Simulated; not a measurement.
**SnO2 (Cassiterite, P4_2/mnm): zone-centre modes under pressure**

Wanted: Grüneisen parameters and pressure coefficients of the modes of SnO2 (Cassiterite, P4_2/mnm).

Main program and level: unnamed code; DFT PBE, scalar-relativistic, plane waves, PAW; PAW set soft_1.

## (1) The starting structure

Symmetry: P4_2/mnm, No. 136, tetragonal system. Conventional cell: a = 4.738 Å, b = 4.738 Å, c = 3.187 Å, α = 90.00°, β = 90.00°, γ = 90.00°. O has 3 Sn at 2.05 to 2.06 Å nearest. Nearest to Sn lie 6 O at 2.05 to 2.06 Å. Farther neighbours and most contacts between anions are not listed.

## (2) A rough relaxation first

The start is far from rest, so a relaxation with loose tolerances brings it close first.

Input file input.yaml:

```yaml
crystal:
  lattice:
    - [4.738, 0.0, 0.0]
    - [0.0, 4.738, 0.0]
    - [0.0, 0.0, 3.1865]
  atoms:
    - { symbol: O, position: [0.3071, 0.3071, 0.0] }
    - { symbol: O, position: [0.1929, 0.8071, 0.5] }
    - { symbol: O, position: [0.6929, 0.6929, 0.0] }
    - { symbol: O, position: [0.8071, 0.1929, 0.5] }
    - { symbol: Sn, position: [0.0, 0.0, 0.0] }
    - { symbol: Sn, position: [0.5, 0.5, 0.5] }
kpoints:
  mp_grid: { grid: [4, 4, 6] }
hamiltonian:
  xc: pbe
  pseudopotentials: { kind: paw, paw: { folder: soft_1 } }
scf:
  occupations: { method: gaussian, width: 0.1 }
output:
  forces: true
  stress: true
  eigenvalues: true
relax:
  adjacent_minimum: "off"
  f_tol: 0.05
  max_steps: 80
  cell: { stress_tol: 0.5 }
```

Run with:

```bash
$ dft run input.yaml --threads 8 --pin off --max-ram 16384MiB --backend cpu --events-out ev --progress --plain --runs-dir out
```

Numbers of over 12 decimals in the logs are rounded to 6 here.

What it wrote:

```text
The last accepted step is kept in <dir> (removed where the run ends without a failure and the disk answers)
Engine: dft, x86_64-unknown-linux-gnu
Pseudopotentials: kind: paw
Pseudopotential: O, paw, valence charge 6, recommended cutoff 420 eV (normal), soft_1/O.paw
Pseudopotential: Sn, paw, valence charge 14, recommended cutoff 420 eV (normal), soft_1/Sn.paw
Functional definition: PBE
[...]
cell:  # Å, volume = 75.3106 Å³
    - [4.819221, 0, 0]
    - [0, 4.819221, 0]
    - [0, 0, 3.242670]
  atoms:
    - { symbol: O, position: [0.306898, 0.306898, 0] }
    - { symbol: O, position: [0.193102, 0.806898, 0.500000] }
    - { symbol: O, position: [0.693102, 0.693102, 0] }
    - { symbol: O, position: [0.806898, 0.193102, 0.500000] }
    - { symbol: Sn, position: [0, 0, 0] }
    - { symbol: Sn, position: [0.5, 0.5, 0.500000] }
[key lines of the parts left out:]
SCF converged after 5 iterations
Free energy (F): -14318.149018 eV
Fermi energy:    9.156729 eV
P = ⅓ Tr σ = 0.2825 GPa (2.825 kbar)
```

The job ended after 2 s (8 threads of Intel Xeon Platinum 8375C at 2.90GHz (Ice Lake), shared host; peak memory 0.49 GiB; 12 s of CPU time).

The steps of the relaxation:

```csv
step,energy less that of the first step (eV),largest force component (eV/Å),pressure (GPa),volume (Å³)
1,0.0000,0.1913,11.03,71.53
2,-0.1164,0.0220,0.55,75.11
3,-0.1165,0.0295,-0.02,75.31
4*,-0.1282,0.0293,0.28,75.31
```

Relaxation steps marked * repeat the geometry before them on a plane-wave basis chosen anew for their cell, so energy and pressure can jump there.

The run keeps the 16 symmetry operations that it works with, so distortions that break them were not tested.

```csv
"conventional cell, symmetrised",before,after,change
a (Å),4.738,4.819,+1.7 %
b (Å),4.738,4.819,+1.7 %
c (Å),3.187,3.243,+1.8 %
volume (Å³/atom),11.92,12.55,+5.3 %
```

The relaxed structure:

```cif
data_structure
_symmetry_space_group_name_H-M 'P 1'
_symmetry_Int_Tables_number 1
_cell_length_a 4.8192
_cell_length_b 4.8192
_cell_length_c 3.2427
_cell_angle_alpha 90.000
_cell_angle_beta 90.000
_cell_angle_gamma 90.000
_cell_volume 75.31
loop_
_atom_site_label
_atom_site_type_symbol
_atom_site_fract_x
_atom_site_fract_y
_atom_site_fract_z
_atom_site_occupancy
O1 O 0.30690 0.30690 0.00000 1
O2 O 0.19310 0.80690 0.50000 1
O3 O 0.69310 0.69310 0.00000 1
O4 O 0.80690 0.19310 0.50000 1
Sn5 Sn 0.00000 0.00000 0.00000 1
Sn6 Sn 0.50000 0.50000 0.50000 1
```

A gap read on the k-mesh alone can miss the band edges.

This step gave:

```yaml
pressure: 0.2825 GPa
volume_per_atom: 12.55 Å³
gap_on_the_k_mesh: 0.6982 eV
```

In this step the volume went from 11.92 to 12.55 Å³/atom.

## (3) Relaxation

Harmonic phonons are second derivatives at a point where the forces vanish, and they are wanted at zero stress, so atoms and cell are relaxed first.

Input file input.yaml:

```yaml
crystal:
  lattice:
    - [4.8192205962, 0.0, 0.0]
    - [0.0, 4.8192205962, 0.0]
    - [0.0, 0.0, 3.2426696332]
  atoms:
    - { symbol: O, position: [0.3068977099, 0.3068977099, 0.0] }
    - { symbol: O, position: [0.1931022901, 0.8068977099, 0.5] }
    - { symbol: O, position: [0.6931022901, 0.6931022901, 0.0] }
    - { symbol: O, position: [0.8068977099, 0.1931022901, 0.5] }
    - { symbol: Sn, position: [0.0, 0.0, 0.0] }
    - { symbol: Sn, position: [0.5, 0.5, 0.5] }
kpoints:
  mp_grid: { grid: [6, 6, 8] }
hamiltonian:
  xc: pbe
  pseudopotentials: { kind: paw, paw: { folder: soft_1 } }
scf:
  occupations: { method: gaussian, width: 0.02 }
output:
  forces: true
  stress: true
  eigenvalues: true
  write_density: true
  write_potential: true
  elf: true
  volumetric_format: npy
relax:
  adjacent_minimum: "off"
  f_tol: 0.005
  max_steps: 80
  cell: { stress_tol: 0.05 }
```

What it wrote:

```text
[...]
Crystal: 6 atoms, lattice volume = 75.311 Å³
Basis set: ecut = 420 eV, 1463 PW (Γ), exchange–correlation on 72×72×48 points (8 copies of the dense FFT grid, shifted against one another)
Bands: 32, of which v1, the nominal top of the filled ones, is band 26 counted from 1 (25 counted from 0)
Symmetry: 16 space group operations
[...]
k-points: 50 of 288
[...]
SCF iter   1: F=—  HF=-14318.850268 eV  |F-HF|=—  |Δ(HF+E_count)|=         —  Δρ=7.48e-2  dr2=3.28e0  ethr=3.10e-3  ⟨swp⟩=6.1  Hψ=7440  notcnv=0
[...]
SCF iter   8: F=-14318.150768 eV  HF=-14318.150768 eV  |F-HF|=3.85e-9  |Δ(HF+E_count)|=   5.45e-8  Δρ=1.81e-6  dr2=2.56e-9  ethr=1.92e-10  ⟨swp⟩=15.0  Hψ=11789  notcnv=0
SCF 1 converged in 8 iterations: F = -14318.150768 eV  dr2 = 2.56e-9
[...]
relax step   1: F+E_penalty+E_count = -14318.15076755 eV  Δ(F+E_penalty+E_count) = +0.000e0 eV  max|allowed force component| = 2.977e-2 eV/Å  Δτ_max = 0.0000 Å  P = +0.308 GPa  Ω = 75.311 Å³  (8 SCF iters, dr2 threshold 1.00e-7 eV, accepted)
Crystal: 6 atoms, lattice volume = 75.460 Å³
Basis set: ecut = 420 eV, 1495 PW (Γ), exchange–correlation on 72×72×48 points (8 copies of the dense FFT grid, shifted against one another)
[...]
SCF iter   5: F=-14318.150620 eV  HF=-14318.150620 eV  |F-HF|=1.72e-8  |Δ(HF+E_count)|=   2.75e-7  Δρ=6.10e-6  dr2=1.86e-8  ethr=9.96e-10  ⟨swp⟩=10.4  Hψ=12179  notcnv=0
SCF 2 converged in 5 iterations: F = -14318.150620 eV  dr2 = 1.86e-8
relax step   2: F+E_penalty+E_count = -14318.15062050 eV  Δ(F+E_penalty+E_count) = +1.471e-4 eV  max|allowed force component| = 2.978e-2 eV/Å  Δτ_max = 0.0043 Å  P = -0.002 GPa  Ω = 75.460 Å³  energy of the carried Pulay correction = -3.267e-4 eV  (5 SCF iters, dr2 threshold 5.18e-7 eV, accepted)
Crystal: 6 atoms, lattice volume = 75.442 Å³
[...]
SCF iter   4: F=-14318.150989 eV  HF=-14318.150989 eV  |F-HF|=9.63e-9  |Δ(HF+E_count)|=   1.02e-7  Δρ=5.74e-6  dr2=1.93e-8  ethr=3.29e-10  ⟨swp⟩=9.9  Hψ=11281  notcnv=0
SCF 3 converged in 4 iterations: F = -14318.150989 eV  dr2 = 1.93e-8
relax step   3: F+E_penalty+E_count = -14318.15098935 eV  Δ(F+E_penalty+E_count) = -3.689e-4 eV  max|allowed force component| = 2.080e-3 eV/Å  Δτ_max = 0.0021 Å  P = +0.019 GPa  Ω = 75.442 Å³  energy of the carried Pulay correction = -2.876e-4 eV  (4 SCF iters, dr2 threshold 1.71e-7 eV, accepted)
[...]
relax step   4: F+E_penalty+E_count = -14318.15130307 eV  Δ(F+E_penalty+E_count) = -3.137e-4 eV  max|allowed force component| = 2.100e-3 eV/Å  Δτ_max = 0.0000 Å  P = +0.028 GPa  Ω = 75.442 Å³  stress off target by 5.25e-2 GPa  SCF on the basis re-selected at this cell (its energy is not comparable with the rows above)  (5 SCF iters)
[...]
relax step   5: F+E_penalty+E_count = -14318.15127652 eV  Δ(F+E_penalty+E_count) = +2.654e-5 eV  max|allowed force component| = 2.223e-3 eV/Å  Δτ_max = 0.0000 Å  P = +0.004 GPa  Ω = 75.456 Å³  energy of the carried Pulay correction = -3.177e-5 eV  (4 SCF iters, dr2 threshold 6.90e-9 eV, accepted)
[...]
SCF iter   3: F=-14318.151330 eV  HF=-14318.151330 eV  |F-HF|=8.37e-11  |Δ(HF+E_count)|=  7.93e-10  Δρ=3.85e-7  dr2=5.62e-11  ethr=1.00e-12  ⟨swp⟩=5.3  Hψ=8617  notcnv=0
SCF 6 converged in 3 iterations: F = -14318.151330 eV  dr2 = 5.62e-11
relax step   6: F+E_penalty+E_count = -14318.15132954 eV  Δ(F+E_penalty+E_count) = -5.301e-5 eV  max|allowed force component| = 2.229e-3 eV/Å  Δτ_max = 0.0000 Å  P = +0.005 GPa  Ω = 75.456 Å³  stress off target by 2.05e-2 GPa  SCF on the basis re-selected at this cell (its energy is not comparable with the rows above)  (3 SCF iters)
[...]
SCF converged after 3 iterations
Free energy (F): -14318.151330 eV
[...]
Internal energy: -14318.151330 eV  (E = F + TS)
E sigma→0 (E₀):  -14318.151330 eV
Fermi energy:    9.120094 eV
[...]
--- Forces (eV/Å), atoms counted from 1 ---
  atom   1  O      0.00222946     0.00222946     0.00000000
  atom   2  O     -0.00222946     0.00222946     0.00000000
  atom   3  O     -0.00222946    -0.00222946     0.00000000
  atom   4  O      0.00222946    -0.00222946     0.00000000
  atom   5  Sn     0.00000000     0.00000000     0.00000000
  atom   6  Sn     0.00000000     0.00000000     0.00000000
  max |Σ_I F_I| component: 1.73e-18 eV/Å
--- Stress (GPa, compression-positive) ---
        0.017052       0.000000       0.000000
        0.000000       0.017052       0.000000
        0.000000       0.000000      -0.020492
  P = ⅓ Tr σ = 0.0045 GPa (0.045 kbar)
--- Band table (eV; the first three rows and the last of 50) ---
  k-point 0: bands = [... 22 lower, 7.5326, 8.0453, 8.0453, 8.7788, 9.4614, 14.4874, 14.8654, 14.8654, ... 2 higher]
  k-point 1: bands = [... 22 lower, 6.9987, 8.0689, 8.0689, 8.6612, 10.4729, 14.7630, 15.4871, 15.4871, ... 2 higher]
  k-point 2: bands = [... 22 lower, 6.2664, 7.9731, 7.9731, 8.3265, 12.0558, 15.1461, 16.8605, 16.8605, ... 2 higher]
  k-point 49: bands = [... 22 lower, 7.8665, 7.8665, 8.0035, 8.0035, 13.1479, 13.1479, 17.4103, 17.4103, ... 2 higher]
--- Relaxed structure (4 steps of the walk, 4 accepted, 2 SCFs on fresh bases) ---
[...]
cell:  # Å, volume = 75.4556 Å³
    - [4.827165, 0, 0.0]
    - [0, 4.827165, 0.0]
    - [0.0, 0.0, 3.238226]
  atoms:
    - { symbol: O, position: [0.306575, 0.306575, 0.0] }
    - { symbol: O, position: [0.193425, 0.806575, 0.5] }
    - { symbol: O, position: [0.693425, 0.693425, 0.0] }
    - { symbol: O, position: [0.806575, 0.193425, 0.5] }
    - { symbol: Sn, position: [0, 0, 0.0] }
    - { symbol: Sn, position: [0.5, 0.5, 0.5] }
```

Elapsed: 5.2 s, on 8 threads; peak memory 0.56 GiB.

The steps of the relaxation:

```csv
step,energy less that of the first step (eV),largest force component (eV/Å),pressure (GPa),volume (Å³)
1,0.0000,0.0298,0.31,75.31
2,0.0001,0.0298,0.00,75.46
3,-0.0002,0.0021,0.02,75.44
4*,-0.0005,0.0021,0.03,75.44
5,-0.0005,0.0022,0.00,75.46
6*,-0.0006,0.0022,0.00,75.46
```

Relaxation steps marked * repeat the geometry before them on a plane-wave basis chosen anew for their cell, so energy and pressure can jump there.

Forces are held to the 16 operations that the run works with; a distortion that breaks them can't arise in this run.

```csv
"conventional cell, symmetrised",before,after,change
a (Å),4.819,4.827,+0.2 %
b (Å),4.819,4.827,+0.2 %
c (Å),3.243,3.238,-0.1 %
volume (Å³/atom),12.55,12.58,+0.2 %
```

Final coordinates:

```xyz
6
Lattice="4.8272 0.0000 0.0000 0.0000 4.8272 0.0000 0.0000 0.0000 3.2382" Properties=species:S:1:pos:R:3 pbc="T T T"
O     1.4799    1.4799    0.0000
O     0.9337    3.8935    1.6191
O     3.3473    3.3473    0.0000
O     3.8935    0.9337    1.6191
Sn    0.0000    0.0000    0.0000
Sn    2.4136    2.4136    1.6191
```

Numbers from this step:

```
pressure          : 0.004537 GPa
gap on the k-mesh : 0.6826 eV
volume per atom   : 12.58 Å³
```

Electrostatic potential energy in the ab plane at fractional z = 0.000, with atoms of O and Sn within 0.2 Å of it. With pseudopotentials it is smooth inside the atoms' cores, unlike the true potential.

Ten even steps from '_' (-30 eV) to '@' (15 eV), each cell a mean:
```
@@++::**%%@@@@@@@@@@%%++::##
--::==##@@@@@@@@@@%%%%**--::
==++##%%@@@@@@@@##----****++
%%%%%%@@@@@@@@%%--____--%%%%
@@@@@@@@@@@@@@%%::____--%%@@
@@@@@@@@@@@@%%%%**::--##@@@@
@@@@@@@@@@%%%%%%%%%%%%@@@@@@
@@@@@@##++**%%%%%%@@@@@@@@@@
@@@@%%::__..**%%@@@@@@@@@@@@
%%@@**______++@@@@@@@@@@@@%%
**####::__::##@@@@@@@@%%##**
::--**##**%%@@@@@@@@%%##==::
##----##@@@@@@@@@@@@%%++::++
@@##::**%%@@@@@@@@@@%%==--@@
```
Columns run along a (4.8 Å; values clipped at the 3rd and 97th percentile), rows up along b (4.8 Å). Atoms in or near the plane, at fractional coordinates: O at (0.31, 0.31), O at (0.69, 0.69), Sn at (0.00, 0.00).

ELF in the ab plane at fractional z = 0.000, with atoms of O and Sn within 0.2 Å of it. It is the smooth field of the valence electrons, not physical close to the nuclei.

Ten even steps from '0' (0.00) to '9' (0.82), each cell a mean:
```
00210000232210
11210004787421
22100027999842
11000038976972
00000027967983
00011114899972
01366411478740
03899851123200
15997884100000
15984796100000
13798996100011
12479983000122
01235531001210
00111100001210
```
Columns run along a (4.8 Å), rows up along b (4.8 Å). Atoms in or near the plane, at fractional coordinates: O at (0.31, 0.31), O at (0.69, 0.69), Sn at (0.00, 0.00).

Valence density in the ab plane at fractional z = 0.000, with atoms of O and Sn within 0.2 Å of it. It is the smooth field of the valence electrons, not physical close to the nuclei.

Values in e/Å³, 14 rows by 14 columns, each cell a mean:
```
 9  5  1  0  0  0  0  0  0  0  0  1  3  8
 3  2  1  0  0  0  0  0  0  1  1  1  1  3
 1  0  0  0  0  0  0  0  1  3  3  1  1  1
 0  0  0  0  0  0  0  1  3  6  6  3  1  0
 0  0  0  0  0  0  0  1  2  6  6  3  1  0
 0  0  0  0  0  0  0  0  1  2  3  1  0  0
 0  0  0  0  0  0  0  0  0  1  1  0  0  0
 0  0  0  1  2  1  0  0  0  0  0  0  0  0
 0  0  1  3  5  3  1  0  0  0  0  0  0  0
 0  0  1  5  8  5  2  0  0  0  0  0  0  0
 0  0  1  3  5  3  1  0  0  0  0  0  0  0
 2  1  1  1  1  1  0  0  0  0  0  0  1  1
 7  4  1  0  0  0  0  0  0  0  0  0  2  5
12  7  2  0  0  0  0  0  0  0  0  1  3  9
```
Columns run along a (4.8 Å), rows up along b (4.8 Å). Atoms in or near the plane, at fractional coordinates: O at (0.31, 0.31), O at (0.69, 0.69), Sn at (0.00, 0.00).

In this step the volume went from 12.55 to 12.58 Å³/atom.

## (4) Tight relaxation

A first tight relaxation and response on 6×6×8 k points, not shown, drew a warning on the mesh, so the tight relaxation is repeated on 10×10×12 points.

Input file input.yaml:

```yaml
crystal:
  lattice:
    - [4.8275628134, 0.0, 0.0]
    - [0.0, 4.8275628134, 0.0]
    - [0.0, 0.0, 3.2379303419]
  atoms:
    - { symbol: O, position: [0.30659451, 0.30659451, 0.0] }
    - { symbol: O, position: [0.19340549, 0.80659451, 0.5] }
    - { symbol: O, position: [0.69340549, 0.69340549, 0.0] }
    - { symbol: O, position: [0.80659451, 0.19340549, 0.5] }
    - { symbol: Sn, position: [0.0, 0.0, 0.0] }
    - { symbol: Sn, position: [0.5, 0.5, 0.5] }
kpoints:
  mp_grid: { grid: [10, 10, 12] }
hamiltonian:
  xc: pbe
  pseudopotentials: { kind: paw, paw: { folder: soft_1 } }
scf:
  occupations: { method: fixed }
output:
  forces: true
  stress: true
  eigenvalues: true
relax:
  adjacent_minimum: "off"
  f_tol: 0.001
  max_steps: 60
  cell: { stress_tol: 0.01 }
```

What it wrote:

```text
[...]
Crystal: 6 atoms, lattice volume = 75.461 Å³
Basis set: ecut = 420 eV, 1495 PW (Γ), exchange–correlation on 72×72×48 points (8 copies of the dense FFT grid, shifted against one another)
Bands: 32, of which v1, the nominal top of the filled ones, is band 26 counted from 1 (25 counted from 0)
Symmetry: 16 space group operations
[...]
k-points: 147 of 1200
[...]
cell:  # Å, volume = 75.4611 Å³
    - [4.8275628134, 0.0, 0.0]
    - [0.0, 4.8275628134, 0.0]
    - [0.0, 0.0, 3.2379303419]
  atoms:
    - { symbol: O, position: [0.30659451, 0.30659451, 0.0] }
    - { symbol: O, position: [0.193405, 0.80659451, 0.5] }
    - { symbol: O, position: [0.69340549, 0.69340549, 0.0] }
    - { symbol: O, position: [0.80659451, 0.193405, 0.5] }
    - { symbol: Sn, position: [0.0, 0.0, 0.0] }
    - { symbol: Sn, position: [0.5, 0.5, 0.5] }
[key lines of the parts left out:]
SCF converged after 6 iterations
Free energy (F): -14318.151482 eV
Fermi energy:    8.777463 eV
P = ⅓ Tr σ = 0.0061 GPa (0.061 kbar)
```

It took 4.4 s on 8 threads; peak memory 0.67 GiB.

Little changed from the start: no atom moved by 0.005 Å and no cell edge by 0.1 %.

Numbers from this step:

```
pressure          : 0.006059 GPa
gap on the k-mesh : 0.6830 eV
```

The largest force component left is 0.22 meV/Å and the pressure is 0.006 GPa, within the tolerances set. The cell now holds 12.58 Å³/atom.

[end of part 1 of 3]

[Logs are printed without paths, hosts, clocks, repeated set-up lines and the standing remarks that a program may print on its own settings, such as how far it seeks lower states.]

[Hosts, paths, dates, database ids (printed as entryN), source tags and the programs' standing remarks are cut or masked in the printed files.]
